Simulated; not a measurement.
TeMoS (1T monolayer (Janus)), computed twice by G0W0.

The cell holds 3 atoms: 1 Mo, 1 S and 1 Te. Its edges and angles: a = 3.321 Å, b = 3.321 Å, c = 30.200 Å, α = 90.0°, β = 90.0°, γ = 120.0°. Vacuum lies along c.

```
Mo S Te
1.0
     3.32110    0.00000    0.00000
    -1.66055    2.87615    0.00000
     0.00000    0.00000   30.20000
Mo S Te
1 1 1
Direct
  0.00000 0.00000 0.50914
  0.33333 0.66667 0.55770
  0.66667 0.33333 0.44230
```

The structure was relaxed with PBE. The runs that relaxed it are not among those shown. Spin-orbit coupling is left out unless a run names it.

The first (start PBE, 3×3×1 mesh, 259 empty bands, screening to 54 eV, PAW set soft_1 files; 4 threads of Arm Neoverse V1, shared host) gave, on its mesh: starting gap 0.64 eV, G0W0 gap 0.66 eV, mean of 1 + 4πα/V (set by the cell height) 11.24, 24 s.

The second changes mesh from 3×3×1 to 6×6×1. What does it give?

It gave: starting gap 0.46 eV, G0W0 gap 0.58 eV, mean of 1 + 4πα/V (set by the cell height) 8.20, 93 s. The G0W0 gap moves by −0.08 eV, −0.19 eV from the start and +0.11 eV from the correction.

Limits: not at the basis limit; coarse mesh for a sheet; no spin-orbit coupling.

[Paths, hosts, dates, memory and timing lines, banners, echoed tables and standing remarks are left out of the program output.]

[Logs are printed without paths, hosts, clocks, repeated set-up lines and the standing remarks that a program may print on its own settings, such as how far it seeks lower states.]

[Runs of the session that timed out or met a known fault of the program may be left out.]

[Cells called generated may have been cut or substituted from an entry of the Crystallography Open Database or the Materials Project.]

[Hosts, paths, dates, database ids (printed as entryN), source tags and the programs' standing remarks are cut or masked in the printed files.]
